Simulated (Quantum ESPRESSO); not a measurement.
# BaZrO3 (Pm-3m): zone-centre phonons, part 2 of 6

Aim: the zone-centre modes of BaZrO3 (Pm-3m).

Quantum ESPRESSO 7.5; DFT PBE, scalar-relativistic, plane waves, GBRV ultrasoft pseudopotentials.

So far. Step 2 (A first look): A gap of 3.2 eV opens on this mesh, so the crystal is taken as an insulator; the start stands at 4.5 GPa. Step 4 (Self-consistent run for the response): The cell stands at -0.12 GPa, close enough for phonons.

## Step 5: Linear response at Γ

At q = 0 one unit cell holds all displacements; symmetry groups them into irreducible representations that are solved one by one. The response to a field gives ε∞ and the Born charges, which polar modes need.

ph.in reads:

```
phonons
&INPUTPH
  prefix = 'x'
  outdir = './tmp'
  fildyn = 'g.dyn'
  tr2_ph = 1.0d-18
  epsil  = .true.
/
0.000000000000 0.000000000000 0.000000000000
```

Started as:

```console
OMP_NUM_THREADS=1 mpirun -n 4 ph.x -nk 4 -in ph.in > ph.out
```

What it wrote:

```text
[banners, grids, parts of the stress and lines that vanish by symmetry left out]
[banner, memory and clock lines left out]
Program PHONON v.7.5

     ./tmp/x.save/

     IMPORTANT: XC functional enforced from input :
     Exchange-correlation= PBE
                           (   1   4   3   4   0   0   0)
     Any further DFT definition will be discarded
     Please, verify this is what you really want

     G-vector sticks info

     negative rho (up, down):  1.539E-01 0.000E+00
     Reading collected, re-writing distributed wavefunctions in ./tmp/

     Number and degeneracy of irreps per q-point
       N         xq(1)         xq(2)         xq(3)   N irreps
       1   0.000000000   0.000000000   0.000000000       5
        3   3   3   3   3

     Calculation of q =    0.0000000   0.0000000   0.0000000

     phonons

     bravais-lattice index     =            0
     lattice parameter (alat)  =       7.9964  a.u.
     unit-cell volume          =     511.3090 (a.u.)^3
     number of atoms/cell      =            5
     number of atomic types    =            3
     kinetic-energy cut-off    =      55.0000  Ry
     charge density cut-off    =     440.0000  Ry
     convergence threshold     =      1.0E-18
     beta                      =       0.7000
     number of iterations used =            4
     Exchange-correlation= PBE
                           (   1   4   3   4   0   0   0)

     celldm(1)=    7.99640  celldm(2)=    0.00000  celldm(3)=    0.00000
     celldm(4)=    0.00000  celldm(5)=    0.00000  celldm(6)=    0.00000

     crystal axes: (cart. coord. in units of alat)
               a(1) = (  1.0000  0.0000  0.0000 )
               a(2) = (  0.0000  1.0000  0.0000 )
               a(3) = (  0.0000  0.0000  1.0000 )

     reciprocal axes: (cart. coord. in units 2 pi/alat)
               b(1) = (  1.0000  0.0000  0.0000 )
               b(2) = (  0.0000  1.0000  0.0000 )
               b(3) = (  0.0000  0.0000  1.0000 )

     Atoms inside the unit cell:

     Cartesian axes

     site n.  atom      mass           positions (alat units)
        1  Ba    137.3270   tau(    1) = (    0.00000    0.00000    0.00000  )
        2  Zr     91.2240   tau(    2) = (    0.50000    0.50000    0.50000  )
        3  O      15.9990   tau(    3) = (    0.00000    0.50000    0.50000  )
        4  O      15.9990   tau(    4) = (    0.50000    0.00000    0.50000  )
        5  O      15.9990   tau(    5) = (    0.50000    0.50000    0.00000  )

     Computing dynamical matrix for
                    q = (   0.0000000   0.0000000   0.0000000 )

     49 Sym.Ops. (with q -> -q+G )

     G cutoff =  712.6592  (  79597 G-vectors)     FFT grid: ( 54, 54, 54)
     G cutoff =  356.3296  (  28257 G-vectors)  smooth grid: ( 40, 40, 40)
     number of k points=    20
                       cart. coord. in units 2pi/alat
        k(    1) = (   0.0000000   0.0000000   0.0000000), wk =   0.0092593
        k(    2) = (   0.0000000   0.0000000   0.1666667), wk =   0.0555556
        k(    3) = (   0.0000000   0.0000000   0.3333333), wk =   0.0555556
        [... further k-points left out ...]

     PseudoPot. # 1 for Ba read from file:
     ./pseudo/Ba.upf
     Pseudo is Ultrasoft + core correction, Zval = 10.0

     PseudoPot. # 2 for Zr read from file:
     ./pseudo/Zr.upf
     Pseudo is Ultrasoft + core correction, Zval = 12.0

     PseudoPot. # 3 for O  read from file:
     ./pseudo/O.upf
     Pseudo is Ultrasoft + core correction, Zval =  6.0

     Mode symmetry, O_h (m-3m)  point group:

     Electric field:
     Dielectric constant
     Born effective charges as d Force / d E

     Atomic displacements:
     There are    5 irreducible representations

     Representation     1      3 modes -  To be done

     Representation     2      3 modes -  To be done

     Representation     3      3 modes -  To be done

     Representation     4      3 modes -  To be done

     Representation     5      3 modes -  To be done

     Alpha used in Ewald sum =   2.8000

     negative rho (up, down):  1.539E-01 0.000E+00

     Electric Fields Calculation

      iter #   1   av.it.:   6.9
      thresh= 1.000E-02 alpha_mix =  0.700 |ddv_scf|^2 =  1.937E-08

      [... iterations left out ...]
      iter #   9   av.it.:  12.9
      thresh= 2.781E-10 alpha_mix =  0.700 |ddv_scf|^2 =  1.650E-19

     End of electric fields calculation

          Dielectric constant in cartesian axis

          (       4.875522003       0.000000000       0.000000000 )
          (       0.000000000       4.875522003       0.000000000 )
          (       0.000000000       0.000000000       4.875522003 )

          Effective charges (d Force / dE) in cartesian axis without acoustic sum rule applied (asr)

           atom    1  Ba    Mean Z*:        2.74775
      Ex  (        2.74775        0.00000        0.00000 )
      Ey  (        0.00000        2.74775        0.00000 )
      Ez  (        0.00000        0.00000        2.74775 )
           atom    2  Zr    Mean Z*:        6.12333
      Ex  (        6.12333        0.00000        0.00000 )
      Ey  (        0.00000        6.12333        0.00000 )
      Ez  (        0.00000        0.00000        6.12333 )
           atom    3  O     Mean Z*:       -2.95937
      Ex  (       -4.86932        0.00000        0.00000 )
      Ey  (        0.00000       -2.00440        0.00000 )
      Ez  (        0.00000        0.00000       -2.00440 )
           atom    4  O     Mean Z*:       -2.95937
      Ex  (       -2.00440        0.00000        0.00000 )
      Ey  (        0.00000       -4.86932        0.00000 )
      Ez  (        0.00000        0.00000       -2.00440 )
           atom    5  O     Mean Z*:       -2.95937
      Ex  (       -2.00440        0.00000        0.00000 )
      Ey  (        0.00000       -2.00440        0.00000 )
      Ez  (        0.00000        0.00000       -4.86932 )

          Effective charges Sum: Mean:       -0.00703
             -0.00703        0.00000        0.00000
              0.00000       -0.00703        0.00000
              0.00000        0.00000       -0.00703

          Effective charges (d Force / dE) in cartesian axis with asr applied:
           atom    1  Ba    Mean Z*:        2.74916
      E*x (        2.74916        0.00000        0.00000 )
      E*y (        0.00000        2.74916        0.00000 )
      E*z (        0.00000        0.00000        2.74916 )
           atom    2  Zr    Mean Z*:        6.12473
      E*x (        6.12473        0.00000        0.00000 )
      E*y (        0.00000        6.12473        0.00000 )
      E*z (        0.00000        0.00000        6.12473 )
           atom    3  O     Mean Z*:       -2.95796
      E*x (       -4.86791        0.00000        0.00000 )
      E*y (        0.00000       -2.00299        0.00000 )
      E*z (        0.00000        0.00000       -2.00299 )
           atom    4  O     Mean Z*:       -2.95796
      E*x (       -2.00299        0.00000        0.00000 )
      E*y (        0.00000       -4.86791        0.00000 )
      E*z (        0.00000        0.00000       -2.00299 )
           atom    5  O     Mean Z*:       -2.95796
      E*x (       -2.00299        0.00000        0.00000 )
      E*y (        0.00000       -2.00299        0.00000 )
      E*z (        0.00000        0.00000       -4.86791 )

     Representation #   1 modes #   1   2   3

     Self-consistent Calculation

      iter #   1   av.it.:   6.4
      thresh= 1.000E-02 alpha_mix =  0.700 |ddv_scf|^2 =  2.978E-07

      [... iterations left out ...]
      iter #   9   av.it.:  13.3
      thresh= 1.133E-10 alpha_mix =  0.700 |ddv_scf|^2 =  2.631E-20

     End of self-consistent calculation

     Convergence has been achieved

     Representation #   2 modes #   4   5   6

     Self-consistent Calculation

      iter #   1   av.it.:   6.9
      thresh= 1.000E-02 alpha_mix =  0.700 |ddv_scf|^2 =  5.496E-07

      [... iterations left out ...]
      iter #   9   av.it.:  12.7
      thresh= 3.720E-10 alpha_mix =  0.700 |ddv_scf|^2 =  2.065E-19

     End of self-consistent calculation

     Convergence has been achieved

     Representation #   3 modes #   7   8   9

     Self-consistent Calculation

      iter #   1   av.it.:   5.5
      thresh= 1.000E-02 alpha_mix =  0.700 |ddv_scf|^2 =  1.387E-07

      [... iterations left out ...]
      iter #   9   av.it.:  12.9
      thresh= 1.099E-10 alpha_mix =  0.700 |ddv_scf|^2 =  8.801E-20

     End of self-consistent calculation

     Convergence has been achieved

     Representation #   4 modes #  10  11  12

     Self-consistent Calculation

      iter #   1   av.it.:   6.5
      thresh= 1.000E-02 alpha_mix =  0.700 |ddv_scf|^2 =  3.437E-07

      [... iterations left out ...]
      iter #   8   av.it.:  13.3
      thresh= 7.382E-10 alpha_mix =  0.700 |ddv_scf|^2 =  9.645E-19

     End of self-consistent calculation

     Convergence has been achieved

     Representation #   5 modes #  13  14  15

     Self-consistent Calculation

      iter #   1   av.it.:   6.2
      thresh= 1.000E-02 alpha_mix =  0.700 |ddv_scf|^2 =  1.243E-07

      [... iterations left out ...]
      iter #   7   av.it.:  13.2
      thresh= 2.303E-10 alpha_mix =  0.700 |ddv_scf|^2 =  3.285E-20

     End of self-consistent calculation

     Convergence has been achieved

     Number of q in the star =    1
     List of q in the star:
          1   0.000000000   0.000000000   0.000000000

          Dielectric constant in cartesian axis

          (       4.875522003       0.000000000       0.000000000 )
          (       0.000000000       4.875522003       0.000000000 )
          (       0.000000000       0.000000000       4.875522003 )

          Effective charges (d Force / dE) in cartesian axis without acoustic sum rule applied (asr)

           atom    1  Ba    Mean Z*:        2.74775
      Ex  (        2.74775        0.00000        0.00000 )
      Ey  (        0.00000        2.74775        0.00000 )
      Ez  (        0.00000        0.00000        2.74775 )
           atom    2  Zr    Mean Z*:        6.12333
      Ex  (        6.12333        0.00000        0.00000 )
      Ey  (        0.00000        6.12333        0.00000 )
      Ez  (        0.00000        0.00000        6.12333 )
           atom    3  O     Mean Z*:       -2.95937
      Ex  (       -4.86932        0.00000        0.00000 )
      Ey  (        0.00000       -2.00440        0.00000 )
      Ez  (        0.00000        0.00000       -2.00440 )
           atom    4  O     Mean Z*:       -2.95937
      Ex  (       -2.00440        0.00000        0.00000 )
      Ey  (        0.00000       -4.86932        0.00000 )
      Ez  (        0.00000        0.00000       -2.00440 )
           atom    5  O     Mean Z*:       -2.95937
      Ex  (       -2.00440        0.00000        0.00000 )
      Ey  (        0.00000       -2.00440        0.00000 )
      Ez  (        0.00000        0.00000       -4.86932 )

          Effective charges Sum: Mean:       -0.00703
             -0.00703        0.00000        0.00000
              0.00000       -0.00703        0.00000
              0.00000        0.00000       -0.00703

          Effective charges (d Force / dE) in cartesian axis with asr applied:
           atom    1  Ba    Mean Z*:        2.74916
      E*x (        2.74916        0.00000        0.00000 )
      E*y (        0.00000        2.74916        0.00000 )
      E*z (        0.00000        0.00000        2.74916 )
           atom    2  Zr    Mean Z*:        6.12473
      E*x (        6.12473        0.00000        0.00000 )
      E*y (        0.00000        6.12473        0.00000 )
      E*z (        0.00000        0.00000        6.12473 )
           atom    3  O     Mean Z*:       -2.95796
      E*x (       -4.86791        0.00000        0.00000 )
      E*y (        0.00000       -2.00299        0.00000 )
      E*z (        0.00000        0.00000       -2.00299 )
           atom    4  O     Mean Z*:       -2.95796
      E*x (       -2.00299        0.00000        0.00000 )
      E*y (        0.00000       -4.86791        0.00000 )
      E*z (        0.00000        0.00000       -2.00299 )
           atom    5  O     Mean Z*:       -2.95796
      E*x (       -2.00299        0.00000        0.00000 )
      E*y (        0.00000       -2.00299        0.00000 )
      E*z (        0.00000        0.00000       -4.86791 )

     Diagonalizing the dynamical matrix

     q = (    0.000000000   0.000000000   0.000000000 )

 **************************************************************************
     freq (    1) =      -0.121584 [THz] =      -4.055612 [cm-1]
     freq (    2) =      -0.121584 [THz] =      -4.055612 [cm-1]
     freq (    3) =      -0.121584 [THz] =      -4.055612 [cm-1]
     freq (    4) =       2.792170 [THz] =      93.136779 [cm-1]
     freq (    5) =       2.792170 [THz] =      93.136779 [cm-1]
     freq (    6) =       2.792170 [THz] =      93.136779 [cm-1]
     freq (    7) =       5.413708 [THz] =     180.581873 [cm-1]
     freq (    8) =       5.413708 [THz] =     180.581873 [cm-1]
     freq (    9) =       5.413708 [THz] =     180.581873 [cm-1]
     freq (   10) =       5.742258 [THz] =     191.541101 [cm-1]
     freq (   11) =       5.742258 [THz] =     191.541101 [cm-1]
     freq (   12) =       5.742258 [THz] =     191.541101 [cm-1]
     freq (   13) =      14.039630 [THz] =     468.311660 [cm-1]
     freq (   14) =      14.039630 [THz] =     468.311660 [cm-1]
     freq (   15) =      14.039630 [THz] =     468.311660 [cm-1]
 **************************************************************************

     Mode symmetry, O_h (m-3m)  point group:

     freq (   1-   3) =         -4.1  [cm-1]   --> T_1u G_15  G_4- I
     freq (   4-   6) =         93.1  [cm-1]   --> T_1u G_15  G_4- I
     freq (   7-   9) =        180.6  [cm-1]   --> T_1u G_15  G_4- I
     freq (  10-  12) =        191.5  [cm-1]   --> T_2u G_25  G_5-
     freq (  13-  15) =        468.3  [cm-1]   --> T_1u G_15  G_4- I
```

The job ended after 11 min (4 MPI ranks of Arm Neoverse V1, shared host; 45 min of CPU time).

This step gave:

```yaml
miss_of_the_charge_sum_rule: 0.007040 e
largest_acoustic_frequency_at_the_zone_centre_before_the_sum_rule: -4.06 cm⁻¹
highest_optical_zone_centre_mode_no_lo_to_term: 468.3 cm⁻¹
lowest_optical_zone_centre_mode: 93.14 cm⁻¹
mean_high_frequency_dielectric_constant: 4.875
largest_born_charge_in_size_third_of_the_trace: 6.123 e
```

Born charge (rows field, columns displacement), before the sum rule (e), principal values of the symmetric part by kind of site:

| atom | atoms with these values | low | middle | high | mean |
| --- | --- | --- | --- | --- | --- |
| Ba1 | 1 | 2.75 | 2.75 | 2.75 | 2.75 |
| Zr2 | 1 | 6.12 | 6.12 | 6.12 | 6.12 |
| O3 | 3 | -4.87 | -2.00 | -2.00 | -2.96 |

In full for Ba1:

```
2.75 0.00 0.00
0.00 2.75 0.00
0.00 0.00 2.75
```

High-frequency dielectric tensor:

```
4.88 0.00 0.00
0.00 4.88 0.00
0.00 0.00 4.88
```

The acoustic modes at Γ come out as far as 4.1 cm⁻¹ from zero, where they should vanish, a small numerical error; the Born charges miss their sum rule by 0.0070 e, which is good.

## Step 6: Modes with the sum rule

A rigid shift of the crystal must cost nothing, but grids and finite bases break this; the acoustic sum rule is imposed before the matrix is diagonalised again. With Born charges the intensities follow, and the static dielectric tensor.

dynmat.in reads:

```
&INPUT
  fildyn = 'g.dyn'
  asr    = 'simple'
  fileig = 'dynmat.eig'
  lperm  = .true.
/
```

Started as:

```console
dynmat.x -in dynmat.in > dynmat.out
```

What it wrote:

```text
[banner, memory and clock lines left out]
Program DYNMAT v.7.5

     Reading Dynamical Matrix from file g.dyn
     ...Force constants read
     ...epsilon and Z* read
     A direction for q was not specified:TO-LO splitting will be absent

     Polarizability (A^3 units)
     multiply by 0.436331 for Clausius-Mossotti correction
        23.367226    0.000000    0.000000
         0.000000   23.367226    0.000000
         0.000000    0.000000   23.367226

     IR activities are in (D/A)^2/amu units

# mode   [cm-1]    [THz]      IR
    1     -0.00   -0.0000    0.0000
    2      0.00    0.0000    0.0000
    3      0.00    0.0000    0.0000
    4     93.36    2.7988   13.1101
    5     93.36    2.7988   13.1101
    6     93.36    2.7988   13.1101
    7    180.68    5.4166   27.2925
    8    180.68    5.4166   27.2925
    9    180.68    5.4166   27.2925
   10    191.78    5.7494    0.0000
   11    191.78    5.7494    0.0000
   12    191.78    5.7494    0.0000
   13    468.38   14.0418   16.0964
   14    468.38   14.0418   16.0964
   15    468.38   14.0418   16.0964

Electronic dielectric permittivity tensor (relative, adimensional)
         4.875522    0.000000    0.000000
         0.000000    4.875522    0.000000
         0.000000    0.000000    4.875522

 ... with zone-center polar mode contributions
        72.817485    0.000000    0.000000
         0.000000   72.817485   -0.000000
         0.000000   -0.000000   72.817485

[end of the log left out, with the tail of the file of modes that dynmat.x writes under the same name]
```

Wall time 0.46 s (1 thread).

Numbers from this step:

```
highest optical zone-centre mode (no LO-TO term) : 468.4 cm⁻¹
lowest optical zone-centre mode                  : 93.36 cm⁻¹
mean static dielectric constant                  : 72.82
```

Unit eigenvectors of the mass-weighted matrix after the sum rule; no LO-TO term. The modes at Γ (shares of kinetic energy by element, %):

| mode | frequency (cm⁻¹) | symmetry | Ba % | Zr % | O % |
| --- | --- | --- | --- | --- | --- |
| 1 | 0.0 | acoustic | 50 | 33 | 17 |
| 2 | 0.0 | acoustic | 50 | 33 | 17 |
| 3 | 0.0 | acoustic | 50 | 33 | 17 |
| 4 | 93.4 | T1u | 43 | 10 | 47 |
| 5 | 93.4 | T1u | 43 | 10 | 47 |
| 6 | 93.4 | T1u | 43 | 10 | 47 |
| 7 | 180.7 | T1u | 7 | 57 | 36 |
| 8 | 180.7 | T1u | 7 | 57 | 36 |
| 9 | 180.7 | T1u | 7 | 57 | 36 |
| 10 | 191.8 | T2u | 0 | 0 | 100 |
| 11 | 191.8 | T2u | 0 | 0 | 100 |
| 12 | 191.8 | T2u | 0 | 0 | 100 |
| 13 | 468.4 | T1u | 0 | 1 | 99 |
| 14 | 468.4 | T1u | 0 | 1 | 99 |
| 15 | 468.4 | T1u | 0 | 1 | 99 |

Displacements in mode 6 (93.4 cm⁻¹), the largest set to 1:
```
Ba1  0.00  0.00  0.52
Zr2  0.00  0.00 -0.30
O3   0.00 -0.01 -1.00
O4   0.00  0.00 -1.00
O5   0.00 -0.01 -0.69
```

Displacements in mode 14 (468.4 cm⁻¹), the largest set to 1:
```
Ba1  0.00  0.00 -0.01
Zr2  0.00  0.00 -0.03
O3   0.00  0.00 -0.35
O4   0.00  0.00 -0.35
O5   0.00  0.00  1.00
```

Degenerate modes summed, no LO-TO term. Infrared lines, with heights relative to the strongest:

| position (cm⁻¹) | lines merged | label | IR intensity, relative |
| --- | --- | --- | --- |
| 93 | 3 | T1u | 48 |
| 181 | 3 | T1u | 100 |
| 192 | 3 | T2u | 0.0 |
| 468 | 3 | T1u | 59 |

Static dielectric tensor (ions relaxed, fixed cell):

```
72.82  0.00  0.00
 0.00 72.82  0.00
 0.00  0.00 72.82
```

The rule moves no optical mode by more than 0.3 cm⁻¹.

[end of part 2 of 6]

[Host names and launcher messages were left out of these logs when they were recorded.]

[Logs are printed without paths, hosts, clocks, repeated set-up lines and the standing remarks that a program may print on its own settings, such as how far it seeks lower states.]

[Hosts, paths, dates, database ids (printed as entryN), source tags and the programs' standing remarks are cut or masked in the printed files.]
